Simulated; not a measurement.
# Simulated STM of Al(310), part 2 of 2

What would an STM show on Al(310) at several biases?

Plane-wave DFT, PBE, built-in PAW (the session's first sound run).

So far, work function, upper face (eV): step 2 (relaxation) 4.19.

## 3. Band densities for the images (continued)

Band density in the cb plane at fractional x = 0.500, with atoms of Al within 0.2 Å of it.

Values in Å⁻³, 9 rows by 16 columns, each cell a mean:
```
0.017 0.073 0.024 0.045 0.048 0.049 0.035 0.044 0.029 0.053 0.052 0.063 0.038 0.005 0.000 0.000
0.014 0.066 0.042 0.037 0.030 0.045 0.043 0.058 0.034 0.041 0.031 0.031 0.015 0.003 0.000 0.000
0.006 0.033 0.059 0.047 0.034 0.038 0.021 0.049 0.045 0.045 0.035 0.022 0.007 0.001 0.000 0.000
0.002 0.012 0.047 0.042 0.045 0.051 0.043 0.037 0.030 0.049 0.052 0.036 0.006 0.001 0.000 0.000
0.001 0.008 0.045 0.024 0.043 0.038 0.048 0.047 0.040 0.040 0.026 0.041 0.006 0.001 0.000 0.000
0.001 0.007 0.037 0.051 0.049 0.029 0.042 0.037 0.050 0.042 0.047 0.042 0.009 0.001 0.000 0.000
0.002 0.009 0.023 0.034 0.048 0.046 0.049 0.019 0.041 0.032 0.052 0.058 0.022 0.003 0.000 0.000
0.005 0.021 0.031 0.036 0.034 0.041 0.052 0.045 0.042 0.031 0.039 0.050 0.048 0.006 0.000 0.000
0.011 0.056 0.056 0.053 0.043 0.039 0.036 0.038 0.048 0.053 0.041 0.036 0.059 0.007 0.001 0.000
```
Columns run along c (16.0 Å, from fractional 0.24 to 0.86 of the cell), rows up along b (6.4 Å). Atoms in or near the plane, at fractional coordinates: Al at (0.33, 0.90), Al at (0.38, 0.50), Al at (0.43, 0.10), Al at (0.48, 0.69), Al at (0.53, 0.29), Al at (0.57, 0.88), Al at (0.63, 0.48), Al at (0.67, 0.07).

By hand: a state at energy E under a flat barrier decays with κ = 0.512 √(barrier in eV) Å⁻¹. For the window at +0.3 V the mean barrier is 4.18 − (+0.15) = 4.03 eV, so κ = 1.03 Å⁻¹ for states at the zone centre; the fit gives 1.14 Å⁻¹. It is larger, as for states with momentum along the surface, which decay faster.

Over the biases and setpoints the corrugation runs from 0.56 to 1.3 Å.

## 4. Varying the input

A run with a changed input: it repeats the earlier run that gave the images with kpoints.mp_grid.grid from [16, 10, 1] to [4, 3, 1]; its output block differs too.

input.yaml

```yaml
crystal:
  lattice:
    - [4.05, 0.0, 0.0]
    - [0.0, 6.40361226, 0.0]
    - [0.0, 0.0, 25.9650571666]
  atoms:
    - { symbol: Al, position: [0.5, 0.9, 0.3273630382] }
    - { symbol: Al, position: [0.0, 0.2, 0.3520254613] }
    - { symbol: Al, position: [0.5, 0.5, 0.3766878844] }
    - { symbol: Al, position: [0.0, 0.8, 0.4013503075] }
    - { symbol: Al, position: [0.5, 0.1, 0.4260127306] }
    - { symbol: Al, position: [0.0, 0.3996573286, 0.4508222581] }
    - { symbol: Al, position: [0.5, 0.6934692407, 0.4761039973] }
    - { symbol: Al, position: [0.0, -0.0084895907, 0.499944811] }
    - { symbol: Al, position: [0.5, 0.2894307994, 0.5252473051] }
    - { symbol: Al, position: [0.0, 0.5818850583, 0.551564047] }
    - { symbol: Al, position: [0.5, 0.8790600272, 0.5734263914] }
    - { symbol: Al, position: [0.0, 0.1833982896, 0.5986790086] }
    - { symbol: Al, position: [0.5, 0.4800118821, 0.628350758] }
    - { symbol: Al, position: [0.0, 0.7829559488, 0.6497912143] }
    - { symbol: Al, position: [0.5, 0.0707931264, 0.6679095521] }
kpoints:
  mp_grid: { grid: [4, 3, 1] }
hamiltonian:
  xc: pbe
scf:
  occupations: { method: fermi_dirac, width: 0.05 }
  convergence: { dr2_threshold: 1.0e-09 }
  n_extra_bands: 30
efield:
  axis: 3
  dipole_correction: true
  ramp_position: 0.97
  ramp_width: 0.06
output:
  band_densities: [{ e_range: [-1.0, 0] }, { e_range: [0, 1.0] }]
  write_potential: true
  write_density: true
  volumetric_format: npy
```

Started as:

```sh
dft run input.yaml --threads 2 --pin off --max-ram 3072MiB --backend cpu --events-out ev --progress --plain --runs-dir out
```

It took 29 s on 2 threads of Arm Neoverse N1, shared host; peak memory 0.79 GiB; 54 s of CPU time.

| quantity | this run | earlier run | difference |
| --- | --- | --- | --- |
| work function, upper face (eV) | 4.109 | 4.179 | -0.069 |
| dipole along the normal (e·Å) | -0.001079 | -8.37e-5 | -9.9e-4 |
| decay constant at -1 V (Å⁻¹) | 1.180 | 1.222 | -0.042 |
| corrugation at -1 V, setpoint from 2.5 Å (Å) | 1.269 | 1.217 | 0.052 |
| decay constant at +1 V (Å⁻¹) | 1.036 | 1.054 | -0.018 |
| corrugation at +1 V, setpoint from 2.5 Å (Å) | 1.163 | 1.161 | 0.0021 |

What moves beyond 0.01 in its unit (for the dipole 0.5 % and 5e-5 e·Å, for corrugations under 0.1 Å a tenth of their size): dipole along the normal (-0.000995 e·Å), work function, upper face (-0.0692 eV), corrugation at -1 V, setpoint from 2.5 Å (+0.0516 Å), decay constant at -1 V (-0.0417 Å⁻¹) and decay constant at +1 V (-0.018 Å⁻¹).

The change shows in the results, which are not taken further.

## 5. The same run with other settings

An input spoilt on purpose, to show how the run answers: it repeats the earlier run that gave the images with crystal.atoms[0].symbol from Al to Xx, and scf.max_iter set to 80; its output block differs too.

input.yaml: that of step 4 with these lines changed.

```diff
@@ -6,3 +6,3 @@
   atoms:
-    - { symbol: Al, position: [0.5, 0.9, 0.3273630382] }
+    - { symbol: Xx, position: [0.5, 0.9, 0.3273630382] }
     - { symbol: Al, position: [0.0, 0.2, 0.3520254613] }
@@ -22,3 +22,3 @@
 kpoints:
-  mp_grid: { grid: [4, 3, 1] }
+  mp_grid: { grid: [16, 10, 1] }
 hamiltonian:
@@ -29,2 +29,3 @@
   n_extra_bands: 30
+  max_iter: 80
 efield:
```

The job ended after 0.04 s (2 threads; peak memory 0.02 GiB).

The input was rejected at the start.

The program's message: “Error: YAML parse error: error: line 7 column 17: `Xx` is not an element symbol (H … Og, case-exact)”

The fault put into the input: an unknown element.

## 6. Summary of results

```json
{"work function": "4.18 eV", "filled states, sample bias -0.3 V, setpoint the mean density at 2.5 Å": "corrugation 1.3 Å, highest over Al", "filled states, sample bias -0.3 V, setpoint the mean density at 4 Å": "corrugation 0.93 Å, highest over Al", "filled states, sample bias -1 V, setpoint the mean density at 2.5 Å": "corrugation 1.2 Å, highest over Al", "filled states, sample bias -1 V, setpoint the mean density at 4 Å": "corrugation 0.86 Å, highest over Al", "filled states, sample bias -2 V, setpoint the mean density at 2.5 Å": "corrugation 1.2 Å, highest over Al", "filled states, sample bias -2 V, setpoint the mean density at 4 Å": "corrugation 0.78 Å, highest over Al", "empty states, sample bias +0.3 V, setpoint the mean density at 2.5 Å": "corrugation 1.3 Å, highest over Al", "empty states, sample bias +0.3 V, setpoint the mean density at 4 Å": "corrugation 0.81 Å, highest over Al", "empty states, sample bias +1 V, setpoint the mean density at 2.5 Å": "corrugation 1.2 Å, highest over Al", "empty states, sample bias +1 V, setpoint the mean density at 4 Å": "corrugation 0.86 Å, highest over Al", "empty states, sample bias +2 V, setpoint the mean density at 2.5 Å": "corrugation 1.1 Å, highest over Al", "empty states, sample bias +2 V, setpoint the mean density at 4 Å": "corrugation 0.56 Å, highest over Al"}
```

The bright spots lie over Al in the filled states and over Al in the empty states, with corrugations from 0.56 to 1.3 Å. Between 3 and 5 Å the density falls as exp(−2κz) with κ from 0.93 to 1.23 Å⁻¹, so the current drops by a factor of 6.5 to 12 per ångström. On this stepped face the corrugation is mostly the profile of the step. The Tersoff-Hamann model takes an s-wave tip and leaves out forces between tip and sample. Images nearer than 3 Å are at the edge of what it can describe. The in-plane cell was held at the value typed in, not relaxed.

[Logs are printed without paths, hosts, clocks, repeated set-up lines and the standing remarks that a program may print on its own settings, such as how far it seeks lower states.]

[Hosts, paths, dates, database ids (printed as entryN), source tags and the programs' standing remarks are cut or masked in the printed files.]
